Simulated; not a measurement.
# Simulated STM of Au(332), part 2 of 3

Aim: Tersoff-Hamann images and vacuum spectra of Au(332).

Plane-wave DFT, PBE, built-in PAW (the session's first sound run).

So far, work function, upper face (eV): step 2 (relaxing the slab) 5.16.

### Step 3. Band densities for the images

This step: plane-wave DFT, PBE, built-in PAW; Tersoff-Hamann images.

In the Tersoff-Hamann model the current follows the density of the states between the Fermi level and the bias, at the tip's place. That density is a faint tail, so the mesh is dense, empty bands are added and converged tightly, and narrow windows give the spectrum.

The input, input.yaml:

```yaml
crystal:
  lattice:
    - [2.88499567, 0.0, 0.0]
    - [0.0, 13.53182914, 0.0]
    - [0.0, 0.0, 25.6985892273]
  atoms:
    - { symbol: Au, position: [0.5, 0.54545455, 0.3307574562] }
    - { symbol: Au, position: [0.0, 0.72727273, 0.3476817106] }
    - { symbol: Au, position: [0.5, 0.90909091, 0.3646059649] }
    - { symbol: Au, position: [0.0, 0.09090909, 0.3815302193] }
    - { symbol: Au, position: [0.5, 0.27272727, 0.3984544737] }
    - { symbol: Au, position: [0.0, 0.45454545, 0.4153787281] }
    - { symbol: Au, position: [0.5, 0.63636364, 0.4323029825] }
    - { symbol: Au, position: [0.0, 0.8197474538, 0.4543974026] }
    - { symbol: Au, position: [0.5, 0.0043276036, 0.4716197458] }
    - { symbol: Au, position: [0.0, 0.1907094437, 0.4884923298] }
    - { symbol: Au, position: [0.5, 0.3710906807, 0.5081216893] }
    - { symbol: Au, position: [0.0, 0.5534845416, 0.5216473928] }
    - { symbol: Au, position: [0.5, 0.7335651077, 0.541722079] }
    - { symbol: Au, position: [0.0, 0.916795267, 0.5597206747] }
    - { symbol: Au, position: [0.5, 0.1023954673, 0.5734647816] }
    - { symbol: Au, position: [0.0, 0.2923455749, 0.6013341867] }
    - { symbol: Au, position: [0.5, 0.4719249299, 0.6152849186] }
    - { symbol: Au, position: [0.0, 0.6465940022, 0.6340100294] }
    - { symbol: Au, position: [0.5, 0.8224706634, 0.6508069327] }
    - { symbol: Au, position: [0.0, -0.0016434256, 0.6675692541] }
    - { symbol: Au, position: [0.5, 0.1766536046, 0.6765392112] }
kpoints:
  mp_grid: { grid: [20, 6, 1] }
hamiltonian:
  xc: pbe
scf:
  occupations: { method: fermi_dirac, width: 0.05 }
  convergence: { dr2_threshold: 1.0e-09 }
  n_extra_bands: 39
efield:
  axis: 3
  dipole_correction: true
  ramp_position: 0.97
  ramp_width: 0.06
output:
  band_densities:
    - { e_range: [-0.1, 0] }
    - { e_range: [-0.5, 0] }
    - { e_range: [-1.0, 0] }
    - { e_range: [0, 0.1] }
    - { e_range: [0, 0.5] }
    - { e_range: [0, 1.0] }
    - { e_range: [-2.0, -1.8] }
    - { e_range: [-1.8, -1.6] }
    - { e_range: [-1.6, -1.4] }
    - { e_range: [-1.4, -1.2] }
    - { e_range: [-1.2, -1.0] }
    - { e_range: [-1.0, -0.8] }
    - { e_range: [-0.8, -0.6] }
    - { e_range: [-0.6, -0.4] }
    - { e_range: [-0.4, -0.2] }
    - { e_range: [-0.2, 0.0] }
    - { e_range: [0.0, 0.2] }
    - { e_range: [0.2, 0.4] }
    - { e_range: [0.4, 0.6] }
    - { e_range: [0.6, 0.8] }
    - { e_range: [0.8, 1.0] }
    - { e_range: [1.0, 1.2] }
    - { e_range: [1.2, 1.4] }
    - { e_range: [1.4, 1.6] }
    - { e_range: [1.6, 1.8] }
    - { e_range: [1.8, 2.0] }
  band_residual_tolerance: 0.0001
  dos: { projected: true, e_range: [-5, 4] }
  write_potential: true
  write_density: true
  volumetric_format: npy
```

The run is started by

```
$ dft run input.yaml --threads 4 --pin off --max-ram 12288MiB --backend cpu --events-out ev --progress --plain --runs-dir out
```

Numbers of over 12 decimals in the logs are rounded to 6 here.

What it wrote:

```text
[...]
Crystal: 21 atoms, lattice volume = 1003.254 Å³
Basis set: ecut = 420 eV, 19553 PW (Γ)
Bands: 239, of which v1, the nominal top of the filled ones, is band 200 counted from 1 (199 counted from 0)
Symmetry: 2 space group operations
[...]
k-points: 44 of 120 (time reversal used)
[...]
SCF iter   1: F=—  HF=-276132.234872 eV  |F-HF|=—  |Δ(HF+E_count)|=         —  Δρ=2.58e-3  dr2=1.10e0  ethr=1.77e-3  p=-0.003 e·Å  D=-4.85e-4 V/Å  ΔV_dip=0.01 eV  dr2_dipole=3.33e-3  V_vac-E_F(+/−)=4.73/4.71 eV  ⟨swp⟩=6.8  Hψ=41563  notcnv=0  defer=730
[...]
SCF iter  10: F=-276132.194009 eV  HF=-276132.194009 eV  |F-HF|=2.27e-9  |Δ(HF+E_count)|=   4.71e-9  Δρ=1.75e-7  dr2=2.39e-10  ethr=1.00e-12  p=-0.010 e·Å  D=-1.84e-3 V/Å  ΔV_dip=0.05 eV  dr2_dipole=3.39e-12  V_vac-E_F(+/−)=5.18/5.13 eV  ⟨swp⟩=21.1  Hψ=50886  notcnv=0
SCF 1 converged in 10 iterations: F = -276132.194009 eV  dr2 = 2.39e-10
[...]
SCF converged after 10 iterations
Free energy (F): -276132.194009 eV
[...]
Internal energy: -276132.138707 eV  (E = F + TS)
E sigma→0 (E₀):  -276132.166358 eV
Entropy (-TS):   -0.055302 eV (-2.633 meV/atom)
Fermi energy:    3.972893 eV
Dipole field:    D = -0.001844 V/Å  (p = -0.010223 e·Å, saw-weighted, corrected)
Work function:   Φ+ = 5.1791 eV   Φ− = 5.1318 eV
[...]
--- Band table (eV; the first three rows and the last of 44) ---
  k-point 0: bands = [... 196 lower, 2.2071, 2.2634, 2.3660, 2.5081, 2.5157, 2.7056, 3.0654, 3.4475, ... 35 higher]
  k-point 1: bands = [... 196 lower, 2.2808, 2.3282, 2.5104, 2.5308, 2.6948, 2.8156, 3.0776, 3.2794, ... 35 higher]
  k-point 2: bands = [... 196 lower, 2.3350, 2.4359, 2.4992, 2.6703, 2.8852, 3.1159, 3.1926, 3.4849, ... 35 higher]
  k-point 43: bands = [... 196 lower, 4.7019, 4.7397, 4.7523, 5.4806, 5.5007, 5.7589, 5.7852, 5.7863, ... 35 higher]
--- Band densities, each state counted as filled ---
  window                                       electrons  max residual (eV)  cut levels
  e_range: [-0.1, 0]                            0.666667             2.8e-6           0
  e_range: [-0.5, 0]                            3.116667             2.8e-6           0
  e_range: [-1, 0]                              6.233333             2.8e-6           0
  e_range: [0, 0.1]                             0.566667             1.2e-5           0
  e_range: [0, 0.5]                             3.400000             2.1e-5           0
  e_range: [0, 1]                               7.050000             3.2e-5           0
  e_range: [-2, -1.8]                          10.416667             1.6e-6           0
  e_range: [-1.8, -1.6]                         6.450000             1.6e-6           0
  e_range: [-1.6, -1.4]                         3.200000             1.6e-6           0
  e_range: [-1.4, -1.2]                         1.516667             1.7e-6           0
  e_range: [-1.2, -1]                           1.200000             1.3e-6           0
  e_range: [-1, -0.8]                           1.150000             1.2e-6           0
  e_range: [-0.8, -0.6]                         1.516667             1.3e-6           0
  e_range: [-0.6, -0.4]                         1.083333             1.2e-6           0
  e_range: [-0.4, -0.2]                         1.266667             1.2e-6           0
  e_range: [-0.2, 0]                            1.216667             2.8e-6           0
  e_range: [0, 0.2]                             1.666667             2.1e-5           0
  e_range: [0.2, 0.4]                           1.250000             2.0e-5           0
  e_range: [0.4, 0.6]                           1.183333             3.0e-5           0
  e_range: [0.6, 0.8]                           1.616667             3.2e-5           0
  e_range: [0.8, 1]                             1.333333             2.9e-5           0
  e_range: [1, 1.2]                             1.566667             2.8e-5           0
  e_range: [1.2, 1.4]                           0.983333             3.3e-5           0
  e_range: [1.4, 1.6]                           1.566667             2.6e-5           0
  e_range: [1.6, 1.8]                           0.933333             2.0e-5           0
  e_range: [1.8, 2]                             1.733333             2.8e-5           0
```

Wall time 13 min (4 threads of Arm Neoverse V1, shared host); peak memory 11 GiB.

The column dr2 measures how far the density is from self-consistency, as an energy; F and HF (Harris–Foulkes) agree once it is small.

Numbers from this step:

- energy at zero smearing: -276132.1664 eV
- work function, upper face: 5.179 eV
- work function, lower face: 5.132 eV
- dipole along the normal: -0.01022 e·Å
- decay constant at -0.1 V: 1.218 Å⁻¹
- decay constant at -0.5 V: 1.227 Å⁻¹
- decay constant at -1 V: 1.246 Å⁻¹
- decay constant at +0.1 V: 1.218 Å⁻¹
- decay constant at +0.5 V: 1.184 Å⁻¹
- decay constant at +1 V: 1.154 Å⁻¹
- step between the vacuum levels: 0.04738 eV

Tip height over the top atom over a1 and a2. Constant current at the density 1.374e-04 e/Å^3, sample bias +1 V.

Ten even steps from '_' (1.84 Å) to '@' (3.48 Å):
```
%%%%%%##############################%%%%
########################################
****************************************
****************************************
++++++++++++++++++++++++++++++++++++++++
========================================
========================================
----------------------------------------
::::::::::::::::::::::::::::::::::::::::
::::::::::::::::..........::::::::::::::
........................................
________________________________________
________________________________________
________________________________________
..............::::::::::::::............
================++++++++++==============
**######################################
%%%%%%%%%%%%%%%%%%%%%%%%%%%%%%%%%%%%%%%%
@@@@@@@@@@@@@@@@@@@@@@@@@@@@@@@@@@@@@@@@
@@@@@@@@@@@@@@@@@@@@@@@@@@@@@@@@@@@@@@@@
@@@@@@@@@@@@@@@@@@@@@@@@@@@@@@@@@@@@@@@@
@@@@@@@@@@@@@@@@@@@@@@@@@@@@@@@@@@@@@@@@
%%%%%%%%%%%%%%%%%%%%%%%%%%%%%%%%%%%%%%%%
%%%%%%%%%%%%%%%%%%%%%%%%%%%%%%%%%%%%%%%%
```
Columns: a1 from 0 to 0.95; rows upwards: a2 from 0 to 0.958.

Tip height over the top atom over a1 and a2. Constant current at the density 7.849e-08 e/Å^3, sample bias -0.1 V.

Ten even steps from '0' (3.96 Å) to '9' (5.42 Å):
```
77777777777777777777
77777777777777777777
55555555555555555555
44444444444444444444
22222222222222222222
11111111111111111111
00000000000000000000
00000000000000000000
00000000000000000000
00000000000000000000
00000000000000000000
00000000000000000000
00000000000000000000
22222222222222222222
44444444444444444444
66666666666666666666
88888888888888888888
99999999999999999999
99999999999999999999
99999999999999999999
99999999999999999999
99999999999999999999
99999999999999999999
88888888888888888888
```
Columns: a1 from 0 to 0.95; rows upwards: a2 from 0 to 0.958.

Tip height over the top atom over a1 and a2. Constant current at the density 3.296e-07 e/Å^3, sample bias -0.5 V.

Ten even steps from '0' (4.09 Å) to '9' (5.39 Å):
```
88888888888888888888
77777777777777777777
66666666666666666666
55555555555555555555
33344444444444444433
33333333333333333333
22222222222222222222
11111111111111111111
11111111111111111111
00000000000000000000
00000000000000000000
00000000000000000000
00000000000000000000
11111111111111111111
44444444444444444444
66666666666666666666
77777777777777777777
88888888888888888888
99999999999999999999
99999999999999999999
99999999999999999999
99999999999999999999
99999999999999999999
88888888888888888888
```
Columns: a1 from 0 to 0.95; rows upwards: a2 from 0 to 0.958.

Tip height over the top atom over a1 and a2. Constant current at the density 5.401e-07 e/Å^3, sample bias -1 V.

Values in Å, 12 rows by 16 columns, each cell a mean:
```
5.09 5.09 5.09 5.09 5.09 5.09 5.09 5.09 5.09 5.09 5.09 5.09 5.09 5.09 5.09 5.09
4.87 4.87 4.87 4.87 4.87 4.87 4.87 4.87 4.87 4.87 4.87 4.87 4.87 4.87 4.87 4.87
4.65 4.65 4.65 4.65 4.65 4.66 4.66 4.66 4.66 4.66 4.66 4.66 4.65 4.65 4.65 4.65
4.47 4.47 4.47 4.47 4.47 4.48 4.47 4.47 4.47 4.47 4.48 4.48 4.47 4.47 4.47 4.47
4.30 4.30 4.30 4.30 4.30 4.30 4.30 4.30 4.30 4.30 4.30 4.30 4.30 4.30 4.30 4.30
4.15 4.15 4.15 4.15 4.15 4.15 4.15 4.15 4.15 4.15 4.15 4.15 4.15 4.15 4.15 4.15
4.25 4.25 4.25 4.25 4.25 4.25 4.25 4.25 4.25 4.25 4.25 4.25 4.25 4.25 4.25 4.25
4.73 4.73 4.73 4.73 4.73 4.73 4.73 4.73 4.73 4.73 4.73 4.73 4.73 4.73 4.73 4.73
5.14 5.14 5.14 5.14 5.14 5.14 5.14 5.14 5.14 5.14 5.14 5.14 5.14 5.14 5.14 5.14
5.33 5.33 5.33 5.34 5.34 5.34 5.34 5.34 5.34 5.34 5.34 5.34 5.34 5.34 5.33 5.33
5.35 5.35 5.35 5.36 5.36 5.36 5.36 5.36 5.36 5.36 5.36 5.36 5.36 5.36 5.35 5.35
5.26 5.26 5.26 5.26 5.26 5.26 5.26 5.26 5.26 5.26 5.26 5.26 5.26 5.26 5.26 5.26
```
Columns: a1 from 0 to 0.95; rows upwards: a2 from 0 to 0.958.

Density over a1 and a2. Constant height 5 Å over the top atom, sample bias +0.1 V.

Values in units of 1e-7 e/Å³, 12 rows by 16 columns, each cell a mean:
```
0.9 0.9 0.9 0.9 0.9 0.9 0.9 0.9 0.9 0.9 0.9 0.9 0.9 0.9 0.9 0.9
0.6 0.6 0.6 0.6 0.6 0.6 0.6 0.6 0.6 0.6 0.6 0.6 0.6 0.6 0.6 0.6
0.3 0.3 0.3 0.3 0.3 0.3 0.3 0.3 0.3 0.3 0.3 0.3 0.3 0.3 0.3 0.3
0.2 0.2 0.2 0.2 0.2 0.2 0.2 0.2 0.2 0.2 0.2 0.2 0.2 0.2 0.2 0.2
0.1 0.1 0.1 0.1 0.1 0.1 0.1 0.1 0.1 0.1 0.1 0.1 0.1 0.1 0.1 0.1
0.1 0.1 0.1 0.1 0.1 0.1 0.1 0.1 0.1 0.1 0.1 0.1 0.1 0.1 0.1 0.1
0.1 0.1 0.1 0.1 0.1 0.1 0.1 0.1 0.1 0.1 0.1 0.1 0.1 0.1 0.1 0.1
0.3 0.3 0.3 0.3 0.3 0.3 0.3 0.3 0.3 0.3 0.3 0.3 0.3 0.3 0.3 0.3
0.7 0.7 0.7 0.7 0.7 0.7 0.7 0.7 0.7 0.7 0.7 0.7 0.7 0.7 0.7 0.7
1.2 1.2 1.2 1.2 1.2 1.2 1.2 1.2 1.2 1.2 1.2 1.2 1.2 1.2 1.2 1.2
1.4 1.4 1.4 1.4 1.4 1.4 1.4 1.4 1.4 1.4 1.4 1.4 1.4 1.4 1.4 1.4
1.3 1.3 1.3 1.3 1.3 1.3 1.3 1.3 1.3 1.3 1.3 1.3 1.3 1.3 1.3 1.3
```
Columns: a1 from 0 to 0.95; rows upwards: a2 from 0 to 0.958.

Local density of states 4 A over the top atom against energy, zero at the Fermi level; values in e/(Å³ eV):

| energy (eV) | mean over the cell | over Au (atom 21) |
| --- | --- | --- |
| -1.90 | 2.5e-6 | 8.9e-6 |
| -1.70 | 2.4e-6 | 9.0e-6 |
| -1.50 | 2.9e-6 | 9.6e-6 |
| -1.30 | 2.7e-6 | 8.6e-6 |
| -1.10 | 2.4e-6 | 6.3e-6 |
| -0.90 | 5.0e-6 | 1.2e-5 |
| -0.70 | 6.0e-6 | 1.5e-5 |
| -0.50 | 6.6e-6 | 1.9e-5 |
| -0.30 | 5.6e-6 | 1.4e-5 |
| -0.10 | 1.0e-5 | 3.2e-5 |
| -0.05 | 9.2e-6 | 2.9e-5 |
| 0.05 | 6.9e-6 | 1.6e-5 |
| 0.10 | 1.1e-5 | 3.2e-5 |
| 0.30 | 1.1e-5 | 2.9e-5 |
| 0.50 | 1.6e-5 | 4.9e-5 |
| 0.70 | 1.8e-5 | 4.7e-5 |
| 0.90 | 1.4e-5 | 3.6e-5 |
| 1.10 | 2.4e-5 | 7.2e-5 |
| 1.30 | 1.7e-5 | 5.1e-5 |
| 1.50 | 3.1e-5 | 9.5e-5 |
| 1.70 | 1.8e-5 | 4.5e-5 |
| 1.90 | 3.5e-5 | 1.2e-4 |

States from 0 to 1 eV. The planar mean of the window's density by height over the top atom:

| height over the top atom (Å) | planar mean of the window's density (e/Å³) |
| --- | --- |
| 1.50 | 0.00314 |
| 1.75 | 0.00195 |
| 2.00 | 0.00118 |
| 2.25 | 7.0e-4 |
| 2.50 | 4.1e-4 |
| 2.75 | 2.4e-4 |
| 3.00 | 1.4e-4 |
| 3.25 | 7.8e-5 |
| 3.50 | 4.4e-5 |
| 3.75 | 2.5e-5 |
| 4.00 | 1.4e-5 |
| 4.25 | 7.9e-6 |
| 4.50 | 4.4e-6 |
| 4.75 | 2.5e-6 |
| 5.00 | 1.4e-6 |
| 5.25 | 7.6e-7 |
| 5.50 | 4.3e-7 |
| 5.75 | 2.4e-7 |
| 6.00 | 1.3e-7 |
| 6.25 | 7.5e-8 |
| 6.50 | 4.2e-8 |
| 6.75 | 2.4e-8 |

Projected DOS per atom over height of the atomic layer and energy from the Fermi level. Layers: Au2 Au2 Au2 Au Au2 Au Au2 Au Au2 Au2 Au2 Au2 from below.

Values in states/eV, 22 rows by 12 columns, each cell a mean:
```
0.17 0.19 0.22 0.21 0.21 0.20 0.19 0.20 0.21 0.24 0.21 0.15
0.09 0.13 0.13 0.14 0.14 0.12 0.16 0.13 0.14 0.13 0.14 0.10
0.15 0.17 0.16 0.17 0.15 0.14 0.17 0.16 0.15 0.15 0.17 0.16
0.15 0.14 0.14 0.13 0.16 0.16 0.16 0.16 0.15 0.12 0.12 0.14
0.18 0.15 0.18 0.17 0.19 0.20 0.18 0.18 0.19 0.17 0.14 0.17
0.25 0.20 0.19 0.20 0.22 0.18 0.18 0.22 0.22 0.18 0.19 0.23
0.22 0.17 0.19 0.21 0.22 0.23 0.21 0.20 0.22 0.18 0.14 0.19
0.29 0.27 0.25 0.28 0.27 0.25 0.24 0.25 0.27 0.25 0.25 0.28
0.26 0.22 0.22 0.22 0.22 0.22 0.22 0.21 0.23 0.21 0.22 0.24
0.29 0.27 0.27 0.29 0.27 0.28 0.28 0.26 0.28 0.26 0.26 0.28
0.30 0.29 0.27 0.27 0.25 0.26 0.25 0.28 0.26 0.27 0.29 0.30
0.30 0.30 0.28 0.26 0.25 0.24 0.25 0.28 0.25 0.28 0.30 0.30
0.33 0.32 0.30 0.26 0.24 0.26 0.24 0.25 0.26 0.33 0.38 0.38
1.00 1.05 0.88 0.77 0.70 0.70 0.68 0.70 0.84 0.96 1.04 1.18
3.04 2.32 2.42 2.80 2.70 2.69 2.40 2.70 2.66 2.29 2.22 2.65
3.17 2.98 2.50 1.96 1.91 2.15 1.92 1.86 1.99 2.76 3.06 3.26
2.62 2.91 2.49 1.71 1.91 1.85 2.15 1.92 1.84 2.52 2.83 2.79
2.69 2.79 2.38 1.61 1.94 1.77 2.12 2.14 2.17 2.35 2.78 2.83
2.44 2.60 2.30 1.64 1.70 1.71 2.11 1.75 1.64 2.43 2.38 2.43
2.87 2.84 2.44 2.56 2.51 2.48 2.13 2.44 2.47 2.33 2.50 2.27
1.97 2.08 2.26 2.16 2.41 2.15 2.26 2.11 2.31 2.41 2.14 1.97
1.59 1.60 2.33 1.88 2.22 2.30 2.42 2.49 2.34 2.20 1.77 2.03
```
Columns: height of the atomic layer (Å) from 8.72 to 17.3 (not evenly spaced); rows upwards: energy from the Fermi level (eV) from -4.97 to 3.92.

Band density in the cb plane at fractional x = 0.500, with atoms of Au within 0.2 Å of it.

Ten steps, logarithmic in the rise over the least value, from '0' (0.00 × 1e-2 Å⁻³) to '9' (1.13 × 1e-2 Å⁻³), each cell a mean:
```
00124566775446788765444443345555543210000000
00134677997434566544334443344554432110000000
00124578986423444433344432467754432100000000
00123456764223443333444333579975432100000000
01223444443234433445565433579977532100000000
01234455443344444467887544578766431000000000
12334555544556544567998644455554321000000000
12344444445678764456775434455543210000000000
23455543346889875445554334555543210000000000
24567776435688764444443334555543210000000000
35677897633455443334443345655543210000000000
34677777533344433444442467876643210000000000
23566765433444444455443478977653210000000000
12344544444444445577554468867643110000000000
01122233445544457898754456665432100000000000
00011234566765456788764444444322111000000000
00001346778865445676554444433333332100000000
00012346779985334555444444434566654211000000
00012345668764334444333444335777765421000000
00012345555543344443445655336898776431000000
00012345555543344444577876535788775421000000
00012345565544455544689987643456654321000000
00012345555445677655567876544445443211000000
00113455555446899875455555445555543210000000
```
Columns run along c (16.0 Å, from fractional 0.25 to 0.87 of the cell), rows up along b (13.5 Å). Atoms in or near the plane, at fractional coordinates: Au at (0.33, 0.55), Au at (0.36, 0.91), Au at (0.40, 0.27), Au at (0.43, 0.64), Au at (0.47, 0.00), Au at (0.51, 0.37), Au at (0.54, 0.73), Au at (0.57, 0.10), Au at (0.62, 0.47), Au at (0.65, 0.82), Au at (0.68, 0.18).

Band density in the cb plane at fractional x = 0.500, with atoms of Au within 0.2 Å of it.

Ten steps, logarithmic in the rise over the least value, from '0' (0.000 Å⁻³) to '9' (0.055 Å⁻³), each cell a mean:
```
00124566775446788764444443334555443210000000
01235678997434565544444443344444432110000000
01235678987323444333444433357765432100000000
01234567764334444333444433579976532100000000
01234444443334444345565433689977532100000000
11234555443344443467887644578766432100000000
12334555444455544468998754455554321000000000
12344444445678764456776544455544321000000000
13445543346889875444554434555543211000000000
24566776435788764344444334555543210000000000
34677998633555443344443345655443210000000000
24677887533444433444443467886543210000000000
23467765444444434445433479977653210000000000
12344554444444445566543468877643110000000000
01122334444444457898764456655432110000000000
00011234566654456788764444444332211000000000
00011346778875345666544444444444332100000000
00011346779985334444443444444566653210000000
00011345678764334444333444335787765321000000
00012344555543344444445555337898776421000000
00012344555443444434577887535788765421000000
00012345555444455444689988633455554321000000
00112345554445667654568766544444443210000000
00123445554457899875445554444555443210000000
```
Columns run along c (16.0 Å, from fractional 0.25 to 0.87 of the cell), rows up along b (13.5 Å). Atoms in or near the plane, at fractional coordinates: Au at (0.33, 0.55), Au at (0.36, 0.91), Au at (0.40, 0.27), Au at (0.43, 0.64), Au at (0.47, 0.00), Au at (0.51, 0.37), Au at (0.54, 0.73), Au at (0.57, 0.10), Au at (0.62, 0.47), Au at (0.65, 0.82), Au at (0.68, 0.18).

[end of part 2 of 3]

[Logs are printed without paths, hosts, clocks, repeated set-up lines and the standing remarks that a program may print on its own settings, such as how far it seeks lower states.]

[Hosts, paths, dates, database ids (printed as entryN), source tags and the programs' standing remarks are cut or masked in the printed files.]
